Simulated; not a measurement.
# RbCl (001) on TaC(001): work function and capacitance

Aim: how a film of RbCl (001) changes the work function of TaC(001), and how thick it looks to a field.

Main program and level: unnamed code; plane-wave DFT, PBEsol-D3(BJ), built-in PAW.

Most raw output is cut from this account.

### Step 1. The starting structure

The cell holds 16 atoms: 8 Ta and 8 C. Cell: a = 4.653 Å, b = 4.653 Å, c = 24.467 Å, α = 90.0°, β = 90.0°, γ = 90.0°. Vacuum lies along c.

Coordinates:

```cif
data_structure
_symmetry_space_group_name_H-M 'P 1'
_symmetry_Int_Tables_number 1
_cell_length_a 4.6528
_cell_length_b 4.6528
_cell_length_c 24.4673
_cell_angle_alpha 90.000
_cell_angle_beta 90.000
_cell_angle_gamma 90.000
_cell_volume 529.67
loop_
_atom_site_label
_atom_site_type_symbol
_atom_site_fract_x
_atom_site_fract_y
_atom_site_fract_z
_atom_site_occupancy
Ta1 Ta 0.00000 0.50000 0.36784 1
Ta2 Ta 0.50000 0.00000 0.36784 1
C3 C 0.00000 0.00000 0.36784 1
C4 C 0.50000 0.50000 0.36784 1
Ta5 Ta 0.00000 0.00000 0.45595 1
Ta6 Ta 0.50000 0.50000 0.45595 1
C7 C 0.00000 0.50000 0.45595 1
C8 C 0.50000 0.00000 0.45595 1
Ta9 Ta 0.00000 0.50000 0.54405 1
Ta10 Ta 0.50000 0.00000 0.54405 1
C11 C 0.00000 0.00000 0.54405 1
C12 C 0.50000 0.50000 0.54405 1
Ta13 Ta 0.00000 0.00000 0.63216 1
Ta14 Ta 0.50000 0.50000 0.63216 1
C15 C 0.00000 0.50000 0.63216 1
C16 C 0.50000 0.00000 0.63216 1
```

### Step 2. The bare metal

The metal alone, strained to the film's lattice, gives the work function from which the change is counted. The dipole correction removes the false field that a one-sided slab makes across the periodic vacuum, so each face gets a flat vacuum level of its own.

Contents of input.yaml:

```yaml
crystal:
  lattice:
    - [4.65276262, 0.0, 0.0]
    - [0.0, 4.65276262, 0.0]
    - [0.0, 0.0, 24.467333961]
  atoms:
    - { symbol: Ta, position: [0.0, 0.5, 0.3678373792] }
    - { symbol: Ta, position: [0.5, 0.0, 0.3678373792] }
    - { symbol: C, position: [0.0, 0.0, 0.3678373792] }
    - { symbol: C, position: [0.5, 0.5, 0.3678373792] }
    - { symbol: Ta, position: [0.0, 0.0, 0.4559457931] }
    - { symbol: Ta, position: [0.5, 0.5, 0.4559457931] }
    - { symbol: C, position: [0.0, 0.5, 0.4559457931] }
    - { symbol: C, position: [0.5, 0.0, 0.4559457931] }
    - { symbol: Ta, position: [0.0, 0.5, 0.5440542069] }
    - { symbol: Ta, position: [0.5, 0.0, 0.5440542069] }
    - { symbol: C, position: [0.0, 0.0, 0.5440542069] }
    - { symbol: C, position: [0.5, 0.5, 0.5440542069] }
    - { symbol: Ta, position: [0.0, 0.0, 0.6321626208] }
    - { symbol: Ta, position: [0.5, 0.5, 0.6321626208] }
    - { symbol: C, position: [0.0, 0.5, 0.6321626208] }
    - { symbol: C, position: [0.5, 0.0, 0.6321626208] }
kpoints:
  mp_grid: { grid: [8, 8, 1] }
hamiltonian:
  xc: pbesol
  dispersion: d3bj
scf:
  occupations: { method: fermi_dirac, width: 0.1 }
  convergence: { dr2_threshold: 1.0e-09 }
efield:
  axis: 3
  dipole_correction: true
  ramp_position: 0.97
  ramp_width: 0.06
relax:
  f_tol: 0.01
  max_steps: 90
  constraints: [{ sites: [0, 1, 2, 3, 4, 5, 6, 7] }]
output:
  write_potential: true
  write_density: true
  volumetric_format: npy
```

Command:

```
> dft run input.yaml --threads 4 --pin off --max-ram 12288MiB --backend cpu --events-out ev --progress --plain --runs-dir out
```

It took 1.7 min on 4 threads of Arm Neoverse V1, shared host; peak memory 1.4 GiB.

Step by step:

| step | energy less that of the first step (eV) | largest force component (eV/Å) |
| --- | --- | --- |
| 1 | 0.0000 | 2.6997 |
| 2 | -0.0903 | 2.8632 |
| 3 | -0.4700 | 0.3921 |
| 4 | -0.4818 | 0.1159 |
| 5 | -0.4838 | 0.0143 |
| 6 | -0.4838 | 0.0019 |

Forces are held to the 16 operations that the run works with; a distortion that breaks them can't arise in this run.

The atoms that moved most (Å):

| atom | dx | dy | dz | length |
| --- | --- | --- | --- | --- |
| Ta13 | 0.000 | 0.000 | -0.094 | 0.094 |
| Ta14 | 0.000 | 0.000 | -0.094 | 0.094 |
| C15 | 0.000 | 0.000 | 0.065 | 0.065 |
| C16 | 0.000 | 0.000 | 0.065 | 0.065 |
| C12 | 0.000 | 0.000 | 0.044 | 0.044 |
| C11 | 0.000 | 0.000 | 0.044 | 0.044 |
| Ta10 | 0.000 | 0.000 | -0.032 | 0.032 |
| Ta9 | 0.000 | 0.000 | -0.032 | 0.032 |

This step gave:

```yaml
energy_at_zero_smearing: -80433.2293 eV
work_function_upper_face: 3.831 eV
work_function_lower_face: 3.448 eV
dipole_along_the_normal: -0.04582 e·Å
step_between_the_vacuum_levels: 0.3830 eV
```

Running mean over 2.156 and then 3.29 Å of the planar mean; the ramp of the sawtooth is left out. The electron's electrostatic potential energy less the Fermi level by z:

| z (Å) | electron's electrostatic potential energy less the Fermi level (eV) |
| --- | --- |
| 3.0 | 3.45 |
| 3.5 | 3.45 |
| 4.0 | 3.44 |
| 4.5 | 3.43 |
| 5.0 | 3.40 |
| 5.5 | 3.28 |
| 6.0 | 2.85 |
| 6.5 | 1.72 |
| 7.0 | -0.143 |
| 7.5 | -2.32 |
| 8.0 | -4.55 |
| 8.5 | -6.76 |
| 9.0 | -8.84 |
| 9.5 | -10.5 |
| 10.0 | -11.3 |
| 10.5 | -11.6 |
| 11.0 | -11.7 |
| 11.5 | -11.7 |
| 12.0 | -11.8 |
| 12.5 | -11.8 |
| 13.0 | -11.9 |
| 13.5 | -11.8 |
| 14.0 | -11.7 |
| 14.5 | -11.3 |
| 15.0 | -10.3 |
| 15.5 | -8.50 |
| 16.0 | -6.26 |
| 16.5 | -3.93 |
| 17.0 | -1.62 |
| 17.5 | 0.558 |
| 18.0 | 2.34 |
| 18.5 | 3.36 |
| 19.0 | 3.70 |
| 19.5 | 3.80 |
| 20.0 | 3.82 |
| 20.5 | 3.83 |
| 21.0 | 3.83 |

The relaxation took 6 steps and lowered the energy by 0.48 eV; the largest force on the free atoms ends at 0.0019 eV/Å.

The work function of the upper face is 3.83 eV.

### Step 3. Film on the metal, relaxed, 18 atoms, units 1

System of this step: 1 unit of RbCl (001) on TaC(001). The cell holds 18 atoms: 8 Ta, 8 C, 1 Rb and 1 Cl. Cell: a = 4.653 Å, b = 4.653 Å, c = 27.323 Å, α = 90.0°, β = 90.0°, γ = 90.0°. Regions: metal, 16 atoms (8 Ta and 8 C); film, 2 atoms (1 Rb and 1 Cl). Vacuum lies along c.

The structure is relaxed first, because levels and dipoles at a surface follow the positions of the outer atoms.

input.yaml, the sections that differ from step 2:

```yaml
crystal:
  lattice:
    - [4.65276262, 0.0, 0.0]
    - [0.0, 4.65276262, 0.0]
    - [0.0, 0.0, 27.323333961]
  atoms:
    - { symbol: Ta, position: [0.0, 0.5, 0.3293887932] }
    - { symbol: Ta, position: [0.5, 0.0, 0.3293887932] }
    - { symbol: C, position: [0.0, 0.0, 0.3293887932] }
    - { symbol: C, position: [0.5, 0.5, 0.3293887932] }
    - { symbol: Ta, position: [0.0, 0.0, 0.4082875832] }
    - { symbol: Ta, position: [0.5, 0.5, 0.4082875832] }
    - { symbol: C, position: [0.0, 0.5, 0.4082875832] }
    - { symbol: C, position: [0.5, 0.0, 0.4082875832] }
    - { symbol: Ta, position: [0.0, 0.5, 0.4871863731] }
    - { symbol: Ta, position: [0.5, 0.0, 0.4871863731] }
    - { symbol: C, position: [0.0, 0.0, 0.4871863731] }
    - { symbol: C, position: [0.5, 0.5, 0.4871863731] }
    - { symbol: Ta, position: [0.0, 0.0, 0.5660851631] }
    - { symbol: Ta, position: [0.5, 0.5, 0.5660851631] }
    - { symbol: C, position: [0.0, 0.5, 0.5660851631] }
    - { symbol: C, position: [0.5, 0.0, 0.5660851631] }
    - { symbol: Rb, position: [0.5, 0.5, 0.6706112068] }
    - { symbol: Cl, position: [0.0, 0.0, 0.6706112068] }
# kpoints, hamiltonian, scf, efield, relax, output: as in step 2
```

Elapsed: 2.3 min, on 4 threads; peak memory 1.7 GiB.

The steps of the relaxation:

| step | energy less that of the first step (eV) | largest force component (eV/Å) |
| --- | --- | --- |
| 1 | 0.0000 | 4.5931 |
| 2 | -0.5001 | 1.3719 |
| 3 | -0.5976 | 0.3537 |
| 4 | -0.6078 | 0.0802 |
| 5 | -0.6084 | 0.0170 |
| 6 | -0.6085 | 0.0092 |

The run keeps the 8 symmetry operations that it works with, so distortions that break them were not tested.

The atoms that moved most (Å):

| atom | dx | dy | dz | length |
| --- | --- | --- | --- | --- |
| Rb17 | 0.000 | 0.000 | 0.200 | 0.200 |
| Ta14 | 0.000 | 0.000 | -0.144 | 0.144 |
| C16 | 0.000 | 0.000 | 0.063 | 0.063 |
| C15 | 0.000 | 0.000 | 0.063 | 0.063 |
| Cl18 | 0.000 | 0.000 | -0.057 | 0.057 |
| C11 | 0.000 | 0.000 | 0.050 | 0.050 |
| Ta13 | 0.000 | 0.000 | -0.031 | 0.031 |
| Ta9 | 0.000 | 0.000 | -0.026 | 0.026 |

Numbers from this step:

* energy at zero smearing: -84715.5902 eV
* work function, upper face: 1.582 eV
* work function, lower face: 3.478 eV
* dipole along the normal: 0.2269 e·Å
* step between the vacuum levels: -1.896 eV

Running mean over 2.156 and then 3.29 Å of the planar mean; the ramp of the sawtooth is left out. Table of electron's electrostatic potential energy less the Fermi level by z:

| z (Å) | electron's electrostatic potential energy less the Fermi level (eV) |
| --- | --- |
| 3.5 | 3.48 |
| 4.0 | 3.47 |
| 4.5 | 3.46 |
| 5.0 | 3.43 |
| 5.5 | 3.30 |
| 6.0 | 2.87 |
| 6.5 | 1.74 |
| 7.0 | -0.122 |
| 7.5 | -2.30 |
| 8.0 | -4.54 |
| 8.5 | -6.76 |
| 9.0 | -8.84 |
| 9.5 | -10.5 |
| 10.0 | -11.3 |
| 10.5 | -11.6 |
| 11.0 | -11.7 |
| 11.5 | -11.7 |
| 12.0 | -11.8 |
| 12.5 | -11.8 |
| 13.0 | -11.8 |
| 13.5 | -11.8 |
| 14.0 | -11.7 |
| 14.5 | -11.3 |
| 15.0 | -10.4 |
| 15.5 | -8.91 |
| 16.0 | -7.48 |
| 16.5 | -6.41 |
| 17.0 | -5.56 |
| 17.5 | -4.77 |
| 18.0 | -4.02 |
| 18.5 | -3.47 |
| 19.0 | -3.02 |
| 19.5 | -2.27 |
| 20.0 | -1.21 |
| 20.5 | -0.0898 |
| 21.0 | 0.858 |
| 21.5 | 1.38 |
| 22.0 | 1.53 |
| 22.5 | 1.57 |
| 23.0 | 1.58 |
| 23.5 | 1.58 |
| 24.0 | 1.58 |

The relaxation took 6 steps and lowered the energy by 0.61 eV; the largest force on the free atoms ends at 0.0092 eV/Å.

The work function is now 1.58 eV, -2.25 eV from the bare metal.

### Step 4. Single point, 18 atoms, units 1, field 0.1 V/Å

A sawtooth potential applies the field, turning back in the middle of the vacuum. With the dipole correction the typed value is the field outside the slab. The induced dipole is small, so the SCF threshold is tight.

Contents of input.yaml:

```yaml
crystal:
  lattice:
    - [4.65276262, 0.0, 0.0]
    - [0.0, 4.65276262, 0.0]
    - [0.0, 0.0, 27.323333961]
  atoms:
    - { symbol: Ta, position: [0.0, 0.5, 0.3293887932] }
    - { symbol: Ta, position: [0.5, 0.0, 0.3293887932] }
    - { symbol: C, position: [0.0, 0.0, 0.3293887932] }
    - { symbol: C, position: [0.5, 0.5, 0.3293887932] }
    - { symbol: Ta, position: [0.0, 0.0, 0.4082875832] }
    - { symbol: Ta, position: [0.5, 0.5, 0.4082875832] }
    - { symbol: C, position: [0.0, 0.5, 0.4082875832] }
    - { symbol: C, position: [0.5, 0.0, 0.4082875832] }
    - { symbol: Ta, position: [0.0, 0.5, 0.4862471686] }
    - { symbol: Ta, position: [0.5, 0.0, 0.4862471686] }
    - { symbol: C, position: [0.0, 0.0, 0.4890130439] }
    - { symbol: C, position: [0.5, 0.5, 0.4878618885] }
    - { symbol: Ta, position: [0.0, 0.0, 0.5649363841] }
    - { symbol: Ta, position: [0.5, 0.5, 0.5608105648] }
    - { symbol: C, position: [0.0, 0.5, 0.5683793501] }
    - { symbol: C, position: [0.5, 0.0, 0.5683793501] }
    - { symbol: Rb, position: [0.5, 0.5, 0.6779393761] }
    - { symbol: Cl, position: [0.0, 0.0, 0.6685121867] }
kpoints:
  mp_grid: { grid: [8, 8, 1] }
hamiltonian:
  xc: pbesol
  dispersion: d3bj
scf:
  occupations: { method: fermi_dirac, width: 0.1 }
  convergence: { dr2_threshold: 1.0e-10 }
efield:
  axis: 3
  dipole_correction: true
  ramp_position: 0.97
  ramp_width: 0.06
  amplitude: 0.1
output:
  write_potential: true
  write_density: true
  volumetric_format: npy
```

It took 68 s on 4 threads; peak memory 1.9 GiB.

This step gave:

```yaml
energy_at_zero_smearing: -84715.6201 eV
dipole_along_the_normal: 0.3722 e·Å
```

The dipole is 0.372 e·Å.

### Step 5. Single point, 18 atoms, units 1, field -0.1 V/Å

Edit input.yaml of step 4 so:

```diff
@@ -37,3 +37,3 @@
   ramp_width: 0.06
-  amplitude: 0.1
+  amplitude: -0.1
 output:
```

It took 74 s on 4 threads; peak memory 1.9 GiB; 4.9 min of CPU time.

This step gave:

- energy at zero smearing: -84715.5747 eV
- dipole along the normal: 0.07651 e·Å

The dipole is 0.0765 e·Å.

### Step 6. Film on the metal, relaxed, 20 atoms, units 2

System of this step: 2 units of RbCl (001) on TaC(001). The cell holds 20 atoms: 8 Ta, 8 C, 2 Rb and 2 Cl. Cell: a = 4.653 Å, b = 4.653 Å, c = 30.613 Å, α = 90.0°, β = 90.0°, γ = 90.0°. Regions: metal, 16 atoms (8 Ta and 8 C); film, 4 atoms (2 Rb and 2 Cl). Vacuum lies along c.

The next thickness, treated alike, to see whether the work function has settled and what the added layers screen.

Contents of input.yaml:

```yaml
crystal:
  lattice:
    - [4.65276262, 0.0, 0.0]
    - [0.0, 4.65276262, 0.0]
    - [0.0, 0.0, 30.613333961]
  atoms:
    - { symbol: Ta, position: [0.0, 0.5, 0.293989541] }
    - { symbol: Ta, position: [0.5, 0.0, 0.293989541] }
    - { symbol: C, position: [0.0, 0.0, 0.293989541] }
    - { symbol: C, position: [0.5, 0.5, 0.293989541] }
    - { symbol: Ta, position: [0.0, 0.0, 0.3644091167] }
    - { symbol: Ta, position: [0.5, 0.5, 0.3644091167] }
    - { symbol: C, position: [0.0, 0.5, 0.3644091167] }
    - { symbol: C, position: [0.5, 0.0, 0.3644091167] }
    - { symbol: Ta, position: [0.0, 0.5, 0.4348286923] }
    - { symbol: Ta, position: [0.5, 0.0, 0.4348286923] }
    - { symbol: C, position: [0.0, 0.0, 0.4348286923] }
    - { symbol: C, position: [0.5, 0.5, 0.4348286923] }
    - { symbol: Ta, position: [0.0, 0.0, 0.505248268] }
    - { symbol: Ta, position: [0.5, 0.5, 0.505248268] }
    - { symbol: C, position: [0.0, 0.5, 0.505248268] }
    - { symbol: C, position: [0.5, 0.0, 0.505248268] }
    - { symbol: Rb, position: [0.5, 0.5, 0.598540949] }
    - { symbol: Cl, position: [0.0, 0.0, 0.598540949] }
    - { symbol: Rb, position: [0.0, 0.0, 0.706010459] }
    - { symbol: Cl, position: [0.5, 0.5, 0.706010459] }
kpoints:
  mp_grid: { grid: [8, 8, 1] }
hamiltonian:
  xc: pbesol
  dispersion: d3bj
scf:
  occupations: { method: fermi_dirac, width: 0.1 }
  convergence: { dr2_threshold: 1.0e-09 }
efield:
  axis: 3
  dipole_correction: true
  ramp_position: 0.97
  ramp_width: 0.06
relax:
  f_tol: 0.01
  max_steps: 90
  constraints: [{ sites: [0, 1, 2, 3, 4, 5, 6, 7] }]
output:
  dos: { projected: true, e_range: [-8, 6] }
  bader: true
  write_potential: true
  write_density: true
  volumetric_format: npy
  elf: true
```

Run time: 5 min. Hardware: 4 threads; peak memory 2.2 GiB.

Step by step:

| step | energy less that of the first step (eV) | largest force component (eV/Å) |
| --- | --- | --- |
| 1 | 0.0000 | 4.4609 |
| 2 | -0.4834 | 1.4791 |
| 3 | -0.5864 | 0.3572 |
| 4 | -0.5973 | 0.0999 |
| 5 | -0.5982 | 0.0226 |
| 6 | -0.5984 | 0.0107 |
| 7 | -0.5984 | 0.0162 |
| 8 | -0.5984 | 0.0007 |

Forces are held to the 8 operations that the run works with; a distortion that breaks them can't arise in this run.

The atoms that moved most (Å):

| atom | dx | dy | dz | length |
| --- | --- | --- | --- | --- |
| Rb17 | 0.000 | 0.000 | 0.155 | 0.155 |
| Ta14 | 0.000 | 0.000 | -0.145 | 0.145 |
| Rb19 | 0.000 | 0.000 | -0.126 | 0.126 |
| C15 | 0.000 | 0.000 | 0.063 | 0.063 |
| C16 | 0.000 | 0.000 | 0.063 | 0.063 |
| C11 | 0.000 | 0.000 | 0.049 | 0.049 |
| Ta13 | 0.000 | 0.000 | -0.039 | 0.039 |
| Cl18 | 0.000 | 0.000 | -0.037 | 0.037 |

Final coordinates:

```cif
data_structure
_symmetry_space_group_name_H-M 'P 1'
_symmetry_Int_Tables_number 1
_cell_length_a 4.6528
_cell_length_b 4.6528
_cell_length_c 30.6133
_cell_angle_alpha 90.000
_cell_angle_beta 90.000
_cell_angle_gamma 90.000
_cell_volume 662.72
loop_
_atom_site_label
_atom_site_type_symbol
_atom_site_fract_x
_atom_site_fract_y
_atom_site_fract_z
_atom_site_occupancy
Ta1 Ta 0.00000 0.50000 0.29399 1
Ta2 Ta 0.50000 0.00000 0.29399 1
C3 C 0.00000 0.00000 0.29399 1
C4 C 0.50000 0.50000 0.29399 1
Ta5 Ta 0.00000 0.00000 0.36441 1
Ta6 Ta 0.50000 0.50000 0.36441 1
C7 C 0.00000 0.50000 0.36441 1
C8 C 0.50000 0.00000 0.36441 1
Ta9 Ta 0.00000 0.50000 0.43401 1
Ta10 Ta 0.50000 0.00000 0.43401 1
C11 C 0.00000 0.00000 0.43643 1
C12 C 0.50000 0.50000 0.43537 1
Ta13 Ta 0.00000 0.00000 0.50398 1
Ta14 Ta 0.50000 0.50000 0.50052 1
C15 C 0.00000 0.50000 0.50730 1
C16 C 0.50000 0.00000 0.50730 1
Rb17 Rb 0.50000 0.50000 0.60361 1
Cl18 Cl 0.00000 0.00000 0.59735 1
Rb19 Rb 0.00000 0.00000 0.70191 1
Cl20 Cl 0.50000 0.50000 0.70601 1
```

This step gave:

```
energy at zero smearing        : -88997.7229 eV
work function, upper face      : 2.124 eV
work function, lower face      : 3.479 eV
dipole along the normal        : 0.1621 e·Å
step between the vacuum levels : -1.355 eV
```

The density of states has structure finer than the step of the table below, so its rows give means over 0.25 eV, whole bins alone (the curve runs from -8 to 2 eV). Peaks (eV: height): -5.020: 25.0, -4.600: 26.4, -4.530: 38.3, -4.350: 48.2, -3.330: 16.8, 1.890: 13.7.

The density of states by energy, zero at the Fermi level; means over each step:

| energy (eV) | density of states (states/eV a cell) |
| --- | --- |
| -7.75 | 0.668 |
| -7.50 | 2.32 |
| -7.25 | 2.71 |
| -7.00 | 3.20 |
| -6.75 | 4.26 |
| -6.50 | 6.21 |
| -6.25 | 6.49 |
| -6.00 | 6.36 |
| -5.75 | 7.75 |
| -5.50 | 6.93 |
| -5.25 | 9.28 |
| -5.00 | 20.1 |
| -4.75 | 20.5 |
| -4.50 | 32.6 |
| -4.25 | 30.8 |
| -4.00 | 15.0 |
| -3.75 | 9.70 |
| -3.50 | 10.8 |
| -3.25 | 14.4 |
| -3.00 | 10.8 |
| -2.75 | 8.78 |
| -2.50 | 6.26 |
| -2.25 | 2.70 |
| -2.00 | 2.19 |
| -1.75 | 3.18 |
| -1.50 | 3.30 |
| -1.25 | 4.91 |
| -1.00 | 4.24 |
| -0.75 | 3.64 |
| -0.50 | 3.46 |
| -0.25 | 4.70 |
| 0.00 | 7.31 |
| 0.25 | 9.34 |
| 0.50 | 9.06 |
| 0.75 | 9.43 |
| 1.00 | 8.44 |
| 1.25 | 8.96 |
| 1.50 | 9.69 |
| 1.75 | 10.1 |

Projected DOS per atom over height of the atomic layer and energy from the Fermi level. Layers: Ta2C2 Ta2C2 Ta2C2 Ta2C2 RbCl RbCl from below.

Ten even steps from '0' (0.00 states/eV) to '9' (3.29 states/eV), each cell a mean:
```
111101
211100
111100
211100
111100
000000
000000
000000
000000
100000
100200
311310
211200
322239
133289
133140
111100
111000
011000
011000
000000
000000
```
Columns: height of the atomic layer (Å) from 9 to 21.6 (not evenly spaced); rows upwards: energy from the Fermi level (eV) from -7.95 to 1.95.

Electrostatic potential energy in the ca plane at fractional y = 0.000, with atoms of Ta and C and Cl and Rb within 0.2 Å of it. With pseudopotentials it is smooth inside the atoms' cores, unlike the true potential.

Ten even steps from '0' (-78 eV) to '9' (8 eV), each cell a mean:
```
22787301478623786202589963347999830027999999
78998655789878997545799986679999874468999999
88999888899988999888999999999999998889999999
66799988998767899989999999999999999999999999
23579755887423689756899999999999999999999999
00378501686200478501799999999999999999999999
01478623786301588623799999999999999999999999
55689878997645789878999999999999999999999999
88899988999888899989999999999999999999999999
89998766899989998767899998889999987789999999
55887523589755886424689975458999851148999999
01686200478501685101589963247999720017999999
```
Columns run along c (16.0 Å, from fractional 0.29 to 0.81 of the cell; values clipped at the 3rd and 97th percentile), rows up along a (4.7 Å). Atoms in or near the plane, at fractional coordinates: Ta at (0.29, 0.50), C at (0.29, 0.00), Ta at (0.36, 0.00), C at (0.36, 0.50), Ta at (0.43, 0.50), C at (0.44, 0.00), Ta at (0.50, 0.00), C at (0.51, 0.50), Cl at (0.60, 0.00), Rb at (0.70, 0.00).

Valence density in the ca plane at fractional y = 0.000, with atoms of Ta and C and Cl and Rb within 0.2 Å of it. It is the smooth field of the valence electrons, not physical close to the nuclei.

Ten even steps from '0' (0.0 e/Å³) to '9' (4.3 e/Å³), each cell a mean:
```
00000000000000000000133311499931133321599820
00000000000000000000012110146410112111255310
00000000000000000000001000011100001000011000
00000000000000000000022100011100122100011100
00000000000000000000379721123211389621123210
00000000000000000001598941233322698941233310
00000000000000000000499941233311599831133310
00000000000000000000146410112110255310112100
00000000000000000000011100001000011000011000
00000000000000000000011100122100011100122100
00000000000000000000123211379621123211489610
00000000000000000000133321598941233322798930
```
Columns run along c (16.0 Å, from fractional 0.03 to 0.56 of the cell), rows up along a (4.7 Å). Atoms in or near the plane, at fractional coordinates: Ta at (0.29, 0.50), C at (0.29, 0.00), Ta at (0.36, 0.00), C at (0.36, 0.50), Ta at (0.43, 0.50), C at (0.44, 0.00), Ta at (0.50, 0.00), C at (0.51, 0.50).

ELF in the ca plane at fractional y = 0.000, with atoms of Ta and C and Cl and Rb within 0.2 Å of it. It is the smooth field of the valence electrons, not physical close to the nuclei.

Ten even steps from '0' (0.00) to '9' (0.87), each cell a mean:
```
67466387368466476138976997129954898410000000
36763278887336763127999996117999996200000000
22222334444322322113799984003788752000000000
57776323431357787410256642000122100000000000
88788357774378789730001100000000000000000000
85158365156375148740000000000000000000000000
87368366476377468730000000000000000000000000
78887336762368898620123321000000000000000000
44444322222334455211478863001456420000000000
13432357776324431115899985105999974100000000
47775278788357785138998997128988997300000000
65157386148464167149963897129821798410000000
```
Columns run along c (16.0 Å, from fractional 0.34 to 0.86 of the cell), rows up along a (4.7 Å). Atoms in or near the plane, at fractional coordinates: Ta at (0.36, 0.00), C at (0.36, 0.50), Ta at (0.43, 0.50), C at (0.44, 0.00), Ta at (0.50, 0.00), C at (0.51, 0.50), Cl at (0.60, 0.00), Rb at (0.70, 0.00).

The relaxation took 8 steps and lowered the energy by 0.60 eV; the largest force on the free atoms ends at 7.0e-4 eV/Å.

The work function is now 2.12 eV, -1.71 eV from the bare metal.

(Part 1 of 2 ends here.)

[Logs are printed without paths, hosts, clocks, repeated set-up lines and the standing remarks that a program may print on its own settings, such as how far it seeks lower states.]

[Hosts, paths, dates, database ids (printed as entryN), source tags and the programs' standing remarks are cut or masked in the printed files.]

[Maps of the electrostatic potential energy from the program leave out the sawtooth potential of an applied field or a dipole correction, so their vacuum need not be flat; planar profiles and work functions include it.]
